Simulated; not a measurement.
# KCuBr2 (invented, CuAu-ordered zincblende type): band edges against volume, part 3 of 5

How does the volume move the gap of KCuBr2 (invented, CuAu-ordered zincblende type)? The cell was relaxed beforehand at this level; its volume lies 12.2 % under that of the starting entry.

DFT PBEsol, scalar-relativistic, plane waves, PAW.

So far, gap (eV): step 3 (effective masses) 1.21; step 6 (V/V0 1.06) 1.13.

## 7. Another volume, V/V0 1.03

The next volume of the series.

The cell differs from the one that the last finished run ended in (a 4.445 → 4.367 Å, b 4.445 → 4.367 Å, c 6.818 → 6.864 Å).

The input, input.yaml:

```yaml
crystal:
  lattice:
    - [4.3671284103, 0.0, 0.0]
    - [0.0, 4.3671284103, 0.0]
    - [0.0, 0.0, 6.8643645918]
  atoms:
    - { symbol: K, position: [0.0, 0.0, 0.0] }
    - { symbol: Cu, position: [0.5, 0.5, 0.5] }
    - { symbol: Br, position: [0.0, 0.5, 0.326551283] }
    - { symbol: Br, position: [0.5, 0.0, 0.673448717] }
kpoints:
  mp_grid: { grid: [6, 6, 4] }
hamiltonian:
  xc: pbesol
scf:
  occupations: { method: gaussian, width: 0.02 }
output:
  forces: true
  stress: true
  eigenvalues: true
relax:
  adjacent_minimum: "off"
  f_tol: 0.001
  max_steps: 60
  cell: { stress_tol: 0.02, fix: [volume] }
```

Launch:

```bash
$ dft run input.yaml --threads 4 --pin off --max-ram 8192MiB --backend cpu --events-out ev --progress --plain --runs-dir out
```

Numbers of over 12 decimals in the logs are rounded to 6 here.

Output:

```text
[...]
Crystal: 4 atoms, lattice volume = 130.916 Å³
Basis set: ecut = 420 eV, 2559 PW (Γ), exchange–correlation on 60×60×96 points (8 copies of the dense FFT grid, shifted against one another)
Bands: 26, of which v1, the nominal top of the filled ones, is band 21 counted from 1 (20 counted from 0)
Symmetry: 8 space group operations
[...]
k-points: 30 of 144 (time reversal used)
[...]
--- Relaxed structure (5 steps of the walk, 5 accepted, 1 SCFs on fresh bases) ---
[...]
cell:  # Å, volume = 130.9159 Å³
    - [4.385941, 0, 0]
    - [0, 4.385941, 0.0]
    - [0, 0.0, 6.805603]
  atoms:
    - { symbol: K, position: [0, 0, 0.0] }
    - { symbol: Cu, position: [0.500000, 0.500000, 0.5] }
    - { symbol: Br, position: [0, 0.500000, 0.328880] }
    - { symbol: Br, position: [0.500000, 0, 0.671120] }
[key lines of the parts left out:]
SCF converged after 8 iterations
Free energy (F): -13581.182408 eV
Fermi energy:    4.220668 eV
P = ⅓ Tr σ = -0.6325 GPa (-6.325 kbar)
```

Wall time 14 s (4 threads of Arm Neoverse V2, shared host); peak memory 0.46 GiB; 52 s of CPU time.

Step by step:

| step | energy less that of the first step (eV) | largest force component (eV/Å) | pressure (GPa) | volume (Å³) |
| --- | --- | --- | --- | --- |
| 1 | 0.0000 | 0.0491 | -0.71 | 130.92 |
| 2 | -0.0007 | 0.0110 | -0.67 | 130.92 |
| 3 | -0.0008 | 0.0050 | -0.64 | 130.92 |
| 4 | -0.0009 | 0.0075 | -0.63 | 130.92 |
| 5 | -0.0010 | 0.0001 | -0.63 | 130.92 |
| 6* | -0.0010 | 0.0000 | -0.63 | 130.92 |

Relaxation steps marked * repeat the geometry before them on a plane-wave basis chosen anew for their cell, so energy and pressure can jump there.

Forces are held to the 8 operations that the run works with; a distortion that breaks them can't arise in this run.

| conventional cell, symmetrised | before | after | change |
| --- | --- | --- | --- |
| a (Å) | 4.367 | 4.386 | +0.4 % |
| b (Å) | 4.367 | 4.386 | +0.4 % |
| c (Å) | 6.864 | 6.806 | -0.9 % |
| volume (Å³/atom) | 32.73 | 32.73 | +0.0 % |

The atoms that moved most (Å, as changes of fractional coordinates times the final cell):

| atom | dx | dy | dz | length |
| --- | --- | --- | --- | --- |
| Br3 | 0.000 | 0.000 | 0.016 | 0.016 |
| Br4 | 0.000 | 0.000 | -0.016 | 0.016 |

The relaxed structure:

```cif
data_structure
_symmetry_space_group_name_H-M 'P 1'
_symmetry_Int_Tables_number 1
_cell_length_a 4.3859
_cell_length_b 4.3859
_cell_length_c 6.8056
_cell_angle_alpha 90.000
_cell_angle_beta 90.000
_cell_angle_gamma 90.000
_cell_volume 130.92
loop_
_atom_site_label
_atom_site_type_symbol
_atom_site_fract_x
_atom_site_fract_y
_atom_site_fract_z
_atom_site_occupancy
K1 K 0.00000 0.00000 0.00000 1
Cu2 Cu 0.50000 0.50000 0.50000 1
Br3 Br 0.00000 0.50000 0.32888 1
Br4 Br 0.50000 0.00000 0.67112 1
```

The relaxation ends with a largest force component of 4.1e-5 eV/Å.

## 8. Band mesh and path, V/V0 1.03

The input, input.yaml:

```yaml
crystal:
  lattice:
    - [4.3859414978, 0.0, 0.0]
    - [0.0, 4.3859414978, 0.0]
    - [0.0, 0.0, 6.8056027845]
  atoms:
    - { symbol: K, position: [0.0, 0.0, 0.0] }
    - { symbol: Cu, position: [0.5, 0.5, 0.5] }
    - { symbol: Br, position: [0.0, 0.5, 0.3288796256] }
    - { symbol: Br, position: [0.5, 0.0, 0.6711203744] }
kpoints:
  mp_grid: { grid: [6, 6, 4] }
  band_path:
    path:
      - [[0.0, 0.0, 0.0], [0.0, 0.5, 0.0], [0.5, 0.5, 0.0], [0.0, 0.0, 0.0], [0.0, 0.0, 0.5], [0.0, 0.5, 0.5], [0.5, 0.5, 0.5], [0.0, 0.0, 0.5]]
      - [[0.0, 0.5, 0.0], [0.0, 0.5, 0.5]]
      - [[0.5, 0.5, 0.0], [0.5, 0.5, 0.5]]
    npoints: 8
hamiltonian:
  xc: pbesol
scf:
  occupations: { method: gaussian, width: 0.01 }
  n_extra_bands: 10
output:
  eigenvalues: true
  boltztrap: { nscf_kmesh: [10, 10, 6] }
checkpoint:
  read: start.run
  write: ck
  compress: false
  write_wavefunctions: false
  write_every: 100000
```

Output:

```text
[...]
Crystal: 4 atoms, lattice volume = 130.916 Å³
Basis set: ecut = 420 eV, 2583 PW (Γ)
Bands: 31, of which v1, the nominal top of the filled ones, is band 21 counted from 1 (20 counted from 0)
Symmetry: 8 space group operations
[...]
k-points: 30 of 144 (time reversal used)
[...]
--- Band table (eV; the first three rows and the last of 30) ---
  k-point 0: bands = [... 17 lower, 2.7820, 3.5581, 3.5581, 3.5968, 4.8239, 6.8302, 8.1788, 8.6543, ... 6 higher]
  k-point 1: bands = [... 17 lower, 2.7739, 3.5017, 3.5693, 3.5693, 5.3085, 6.9496, 8.0454, 8.5641, ... 6 higher]
  k-point 2: bands = [... 17 lower, 2.7662, 3.4413, 3.5806, 3.5806, 6.0736, 6.6274, 7.9920, 8.7071, ... 6 higher]
  k-point 29: bands = [... 17 lower, 2.6095, 2.6095, 3.0403, 3.1547, 7.9716, 7.9716, 8.0681, 9.3114, ... 6 higher]
[key lines of the parts left out:]
SCF converged after 3 iterations
Free energy (F): -13581.182556 eV
Fermi energy:    4.220840 eV
```

Elapsed: 10 s, on 4 threads; peak memory 0.49 GiB; 40 s of CPU time.

The electronic bands at the labelled points (eV, zero at the Fermi level of the run; v1 is the highest filled band, c1 the lowest empty one):

| point | v4 | v3 | v2 | v1 | c1 | c2 | c3 | c4 |
| --- | --- | --- | --- | --- | --- | --- | --- | --- |
| Γ | -1.44 | -0.66 | -0.66 | -0.62 | 0.60 | 2.61 | 3.96 | 4.43 |
| halfway | -1.43 | -1.13 | -0.74 | -0.64 | 1.60 | 3.19 | 4.19 | 4.90 |
| X | -1.38 | -1.20 | -0.90 | -0.72 | 2.57 | 3.59 | 3.75 | 5.30 |
| halfway | -1.51 | -1.34 | -1.16 | -0.89 | 3.25 | 3.52 | 3.88 | 4.84 |
| M | -1.61 | -1.61 | -1.12 | -1.11 | 3.08 | 3.50 | 3.50 | 5.96 |
| halfway | -1.40 | -1.25 | -1.08 | -0.75 | 2.43 | 3.96 | 3.96 | 5.20 |
| Γ | -1.44 | -0.66 | -0.66 | -0.62 | 0.60 | 2.61 | 3.96 | 4.43 |
| halfway | -1.45 | -0.72 | -0.65 | -0.65 | 1.09 | 2.73 | 3.83 | 4.34 |
| Z | -1.46 | -0.78 | -0.64 | -0.64 | 1.85 | 2.41 | 3.77 | 4.49 |
| halfway | -1.42 | -1.12 | -0.72 | -0.64 | 2.11 | 3.01 | 4.25 | 4.75 |
| R | -1.37 | -1.19 | -0.89 | -0.68 | 2.06 | 3.88 | 4.58 | 4.91 |
| halfway | -1.51 | -1.34 | -1.12 | -0.91 | 3.27 | 4.09 | 4.28 | 4.76 |
| A | -1.61 | -1.61 | -1.18 | -1.07 | 3.75 | 3.75 | 3.85 | 5.09 |
| halfway | -1.40 | -1.26 | -1.02 | -0.76 | 2.96 | 3.49 | 4.31 | 4.91 |
| Z | -1.46 | -0.78 | -0.64 | -0.64 | 1.85 | 2.41 | 3.77 | 4.49 |
| jump to X | -1.38 | -1.20 | -0.90 | -0.72 | 2.57 | 3.59 | 3.75 | 5.30 |
| halfway | -1.37 | -1.20 | -0.90 | -0.70 | 2.28 | 3.73 | 4.16 | 5.03 |
| R | -1.37 | -1.19 | -0.89 | -0.68 | 2.06 | 3.88 | 4.58 | 4.91 |
| jump to M | -1.61 | -1.61 | -1.12 | -1.11 | 3.08 | 3.50 | 3.50 | 5.96 |
| halfway | -1.61 | -1.61 | -1.14 | -1.09 | 3.39 | 3.61 | 3.61 | 5.59 |
| A | -1.61 | -1.61 | -1.18 | -1.07 | 3.75 | 3.75 | 3.85 | 5.09 |

The path shows an indirect gap of 1.17 eV (valence top between M and Γ, conduction bottom at Γ). The least direct gap is 1.23 eV.

## 9. Curvature at the band edges, V/V0 1.03

input.yaml, the sections that differ from step 8:

```yaml
kpoints:
  mp_grid: { grid: [6, 6, 4] }
output:
  eigenvalues: true
  eigenstates:
    kpoints:
      - [0.0, 0.0, 0.0]
      - [0.005584354, 0.0, 0.0]
      - [0.0, 0.005584354, 0.0]
      - [0.0, 0.0, 0.008665163]
      - [0.003948735, 0.003948735, 0.0]
      - [0.003948735, -0.003948735, 0.0]
      - [0.003948735, 0.0, 0.006127195]
      - [0.003948735, 0.0, -0.006127195]
      [... 151 more points cut here ...]
# crystal, hamiltonian, scf, checkpoint: as in step 8
```

Output:

```text
[...]
Crystal: 4 atoms, lattice volume = 130.916 Å³
Basis set: ecut = 420 eV, 2583 PW (Γ)
Bands: 31, of which v1, the nominal top of the filled ones, is band 21 counted from 1 (20 counted from 0)
Symmetry: 8 space group operations
[...]
k-points: 30 of 144 (time reversal used)
[...]
--- Band table (eV; the first three rows and the last of 30) ---
  k-point 0: bands = [... 17 lower, 2.7820, 3.5581, 3.5581, 3.5968, 4.8239, 6.8302, 8.1788, 8.6543, ... 6 higher]
  k-point 1: bands = [... 17 lower, 2.7739, 3.5017, 3.5693, 3.5693, 5.3085, 6.9496, 8.0454, 8.5641, ... 6 higher]
  k-point 2: bands = [... 17 lower, 2.7662, 3.4413, 3.5806, 3.5806, 6.0736, 6.6274, 7.9920, 8.7071, ... 6 higher]
  k-point 29: bands = [... 17 lower, 2.6095, 2.6095, 3.0403, 3.1547, 7.9716, 7.9716, 8.0681, 9.3114, ... 6 higher]
[key lines of the parts left out:]
SCF converged after 3 iterations
Free energy (F): -13581.182556 eV
Fermi energy:    4.220840 eV
```

The job ended after 13 s (4 threads; peak memory 0.59 GiB; 49 s of CPU time).

Principal masses from central differences at 0.008 and 0.03 1/Å; none where several bands meet, where no mass tensor could be fitted or where the gap at the point is too small for a parabola. Band extrema:

| band | point | k1 | k2 | k3 | valleys in the zone | degeneracy | E - E_VBM (eV) | direct gap there (eV) | m1 (m_e) | m2 (m_e) | m3 (m_e) | DOS mass of one valley (m_e) | conductivity mass (m_e) | non-parabolicity (1/eV) |
| --- | --- | --- | --- | --- | --- | --- | --- | --- | --- | --- | --- | --- | --- | --- |
| conduction | Γ | 0 | 0 | 0 | 1 | 1 | 1.167 | 1.227 | 0.311 | 0.311 | 0.356 | 0.325 | 0.325 | - |
| valence | Γ-M 0.19 | 0.0925 | 0.0925 | 0 | 4 | 1 | 0 | 1.551 | 1.75 | 1.87 | 4.7 | 2.49 | 2.28 | - |
| valence | A | -0.5 | -0.5 | -0.5 | 1 | 1 | -0.5022 | 4.817 | 6.94 | 8.72 | 8.72 | 8.08 | 8.04 | - |

At V/V0 = 1.03 the gap is 1.17 eV, from Γ–M at 0.19 to Γ, against 1.13 eV (Γ–M at 0.21 to Γ) at 1.06.

## 10. Another volume, V/V0 0.97

The next volume of the series.

The cell differs from the one that the last finished run ended in (a 4.386 → 4.281 Å, b 4.386 → 4.281 Å, c 6.806 → 6.728 Å).

The input, input.yaml:

```yaml
crystal:
  lattice:
    - [4.2806277762, 0.0, 0.0]
    - [0.0, 4.2806277762, 0.0]
    - [0.0, 0.0, 6.7284006737]
  atoms:
    - { symbol: K, position: [0.0, 0.0, 0.0] }
    - { symbol: Cu, position: [0.5, 0.5, 0.5] }
    - { symbol: Br, position: [0.0, 0.5, 0.326551283] }
    - { symbol: Br, position: [0.5, 0.0, 0.673448717] }
kpoints:
  mp_grid: { grid: [6, 6, 4] }
hamiltonian:
  xc: pbesol
scf:
  occupations: { method: gaussian, width: 0.02 }
output:
  forces: true
  stress: true
  eigenvalues: true
relax:
  adjacent_minimum: "off"
  f_tol: 0.001
  max_steps: 60
  cell: { stress_tol: 0.02, fix: [volume] }
```

Output:

```text
[...]
Crystal: 4 atoms, lattice volume = 123.290 Å³
Basis set: ecut = 420 eV, 2415 PW (Γ), exchange–correlation on 60×60×90 points (8 copies of the dense FFT grid, shifted against one another)
Bands: 26, of which v1, the nominal top of the filled ones, is band 21 counted from 1 (20 counted from 0)
Symmetry: 8 space group operations
[...]
k-points: 30 of 144 (time reversal used)
[...]
--- Relaxed structure (6 steps of the walk, 6 accepted, 1 SCFs on fresh bases) ---
[...]
cell:  # Å, volume = 123.2897 Å³
    - [4.255057, 0.0, 0]
    - [0.0, 4.255057, 0.0]
    - [0, 0.0, 6.809513]
  atoms:
    - { symbol: K, position: [0, 0.0, 0] }
    - { symbol: Cu, position: [0.5, 0.5, 0.500000] }
    - { symbol: Br, position: [0, 0.5, 0.323975] }
    - { symbol: Br, position: [0.5, 0.0, 0.676025] }
[key lines of the parts left out:]
SCF converged after 8 iterations
Free energy (F): -13581.181486 eV
Fermi energy:    4.766951 eV
P = ⅓ Tr σ = 0.7356 GPa (7.356 kbar)
```

It took 16 s on 4 threads; peak memory 0.44 GiB.

The steps of the relaxation:

| step | energy less that of the first step (eV) | largest force component (eV/Å) | pressure (GPa) | volume (Å³) |
| --- | --- | --- | --- | --- |
| 1 | 0.0000 | 0.0584 | 0.85 | 123.29 |
| 2 | -0.0008 | 0.0116 | 0.80 | 123.29 |
| 3 | -0.0011 | 0.0089 | 0.77 | 123.29 |
| 4 | -0.0013 | 0.0009 | 0.75 | 123.29 |
| 5 | -0.0013 | 0.0003 | 0.75 | 123.29 |
| 6 | -0.0013 | 0.0000 | 0.74 | 123.29 |
| 7* | -0.0013 | 0.0000 | 0.74 | 123.29 |

Relaxation steps marked * repeat the geometry before them on a plane-wave basis chosen anew for their cell, so energy and pressure can jump there.

The run keeps the 8 symmetry operations that it works with, so distortions that break them were not tested.

| conventional cell, symmetrised | before | after | change |
| --- | --- | --- | --- |
| a (Å) | 4.281 | 4.255 | -0.6 % |
| b (Å) | 4.281 | 4.255 | -0.6 % |
| c (Å) | 6.728 | 6.810 | +1.2 % |
| volume (Å³/atom) | 30.82 | 30.82 | +0.0 % |

The atoms that moved most (Å, as changes of fractional coordinates times the final cell):

| atom | dx | dy | dz | length |
| --- | --- | --- | --- | --- |
| Br3 | 0.000 | 0.000 | -0.018 | 0.018 |
| Br4 | 0.000 | 0.000 | 0.018 | 0.018 |

The relaxed structure:

```xyz
4
Lattice="4.2551 0.0000 0.0000 0.0000 4.2551 0.0000 0.0000 0.0000 6.8095" Properties=species:S:1:pos:R:3 pbc="T T T"
K     0.0000    0.0000    0.0000
Cu    2.1275    2.1275    3.4048
Br    0.0000    2.1275    2.2061
Br    2.1275    0.0000    4.6034
```

The relaxation ends with a largest force component of 1.8e-5 eV/Å.

## 11. Band mesh and path, V/V0 0.97

The input, input.yaml:

```yaml
crystal:
  lattice:
    - [4.2550566453, 0.0, 0.0]
    - [0.0, 4.2550566453, 0.0]
    - [0.0, 0.0, 6.8095134822]
  atoms:
    - { symbol: K, position: [0.0, 0.0, 0.0] }
    - { symbol: Cu, position: [0.5, 0.5, 0.5] }
    - { symbol: Br, position: [0.0, 0.5, 0.3239749628] }
    - { symbol: Br, position: [0.5, 0.0, 0.6760250372] }
kpoints:
  mp_grid: { grid: [6, 6, 4] }
  band_path:
    path:
      - [[0.0, 0.0, 0.0], [0.0, 0.5, 0.0], [0.5, 0.5, 0.0], [0.0, 0.0, 0.0], [0.0, 0.0, 0.5], [0.0, 0.5, 0.5], [0.5, 0.5, 0.5], [0.0, 0.0, 0.5]]
      - [[0.0, 0.5, 0.0], [0.0, 0.5, 0.5]]
      - [[0.5, 0.5, 0.0], [0.5, 0.5, 0.5]]
    npoints: 8
hamiltonian:
  xc: pbesol
scf:
  occupations: { method: gaussian, width: 0.01 }
  n_extra_bands: 10
output:
  eigenvalues: true
  boltztrap: { nscf_kmesh: [10, 10, 6] }
checkpoint:
  read: start.run
  write: ck
  compress: false
  write_wavefunctions: false
  write_every: 100000
```

Output:

```text
[...]
Crystal: 4 atoms, lattice volume = 123.290 Å³
Basis set: ecut = 420 eV, 2391 PW (Γ)
Bands: 31, of which v1, the nominal top of the filled ones, is band 21 counted from 1 (20 counted from 0)
Symmetry: 8 space group operations
[...]
k-points: 30 of 144 (time reversal used)
[...]
--- Band table (eV; the first three rows and the last of 30) ---
  k-point 0: bands = [... 17 lower, 3.2038, 4.1006, 4.1006, 4.1143, 5.4028, 7.2657, 8.8915, 9.2039, ... 6 higher]
  k-point 1: bands = [... 17 lower, 3.1954, 4.0029, 4.1162, 4.1162, 5.9226, 7.4213, 8.6775, 9.1028, ... 6 higher]
  k-point 2: bands = [... 17 lower, 3.1873, 3.9324, 4.1319, 4.1319, 6.8005, 7.1406, 8.4030, 9.2198, ... 6 higher]
  k-point 29: bands = [... 17 lower, 3.0326, 3.0326, 3.4237, 3.6152, 8.4047, 8.4047, 8.5126, 9.8749, ... 6 higher]
[key lines of the parts left out:]
SCF converged after 2 iterations
Free energy (F): -13581.181721 eV
Fermi energy:    4.767343 eV
```

Elapsed: 9.6 s, on 4 threads; peak memory 0.47 GiB.

## 12. Effective masses, V/V0 0.97

input.yaml, the sections that differ from step 11:

```yaml
kpoints:
  mp_grid: { grid: [6, 6, 4] }
output:
  eigenvalues: true
  eigenstates:
    kpoints:
      - [0.0, 0.0, 0.0]
      - [0.005417706, 0.0, 0.0]
      - [0.0, 0.005417706, 0.0]
      - [0.0, 0.0, 0.008670142]
      - [0.003830897, 0.003830897, 0.0]
      - [0.003830897, -0.003830897, 0.0]
      - [0.003830897, 0.0, 0.006130716]
      - [0.003830897, 0.0, -0.006130716]
      [... 151 more points cut here ...]
# crystal, hamiltonian, scf, checkpoint: as in step 11
```

Output:

```text
[...]
Crystal: 4 atoms, lattice volume = 123.290 Å³
Basis set: ecut = 420 eV, 2391 PW (Γ)
Bands: 31, of which v1, the nominal top of the filled ones, is band 21 counted from 1 (20 counted from 0)
Symmetry: 8 space group operations
[...]
k-points: 30 of 144 (time reversal used)
[...]
--- Band table (eV; the first three rows and the last of 30) ---
  k-point 0: bands = [... 17 lower, 3.2038, 4.1006, 4.1006, 4.1143, 5.4028, 7.2657, 8.8915, 9.2039, ... 6 higher]
  k-point 1: bands = [... 17 lower, 3.1954, 4.0029, 4.1162, 4.1162, 5.9226, 7.4213, 8.6775, 9.1028, ... 6 higher]
  k-point 2: bands = [... 17 lower, 3.1873, 3.9324, 4.1319, 4.1319, 6.8005, 7.1406, 8.4030, 9.2198, ... 6 higher]
  k-point 29: bands = [... 17 lower, 3.0326, 3.0326, 3.4237, 3.6152, 8.4047, 8.4047, 8.5126, 9.8749, ... 6 higher]
[key lines of the parts left out:]
SCF converged after 2 iterations
Free energy (F): -13581.181721 eV
Fermi energy:    4.767343 eV
```

Elapsed: 12 s, on 4 threads; peak memory 0.57 GiB; 46 s of CPU time.

Principal masses from central differences at 0.008 and 0.03 1/Å; none where several bands meet, where no mass tensor could be fitted or where the gap at the point is too small for a parabola. Band extrema:

| band | point | k1 | k2 | k3 | valleys in the zone | degeneracy | E - E_VBM (eV) | direct gap there (eV) | m1 (m_e) | m2 (m_e) | m3 (m_e) | DOS mass of one valley (m_e) | conductivity mass (m_e) | non-parabolicity (1/eV) |
| --- | --- | --- | --- | --- | --- | --- | --- | --- | --- | --- | --- | --- | --- | --- |
| conduction | Γ | 0 | 0 | 0 | 1 | 1 | 1.251 | 1.288 | 0.303 | 0.303 | 0.33 | 0.312 | 0.312 | - |
| valence | Γ-M 0.13 | 0.0666 | 0.0666 | 0 | 4 | 1 | 0 | 1.476 | 1.7 | 1.72 | 3.65 | 2.2 | 2.08 | - |
| valence | Z | 0 | 0 | -0.5 | 1 | 2 | -0.0203 | 2.669 | - | - | - | - | - | - |

At V/V0 = 0.97 the gap is 1.25 eV, from Γ–M at 0.13 to Γ, against 1.17 eV (Γ–M at 0.19 to Γ) at 1.03.

(Part 3 of 5 ends here.)

[Launcher and loader lines and one remark on files are left out of these logs.]

[Logs are printed without paths, hosts, clocks, repeated set-up lines and the standing remarks that a program may print on its own settings, such as how far it seeks lower states.]

[Hosts, paths, dates, database ids (printed as entryN), source tags and the programs' standing remarks are cut or masked in the printed files.]
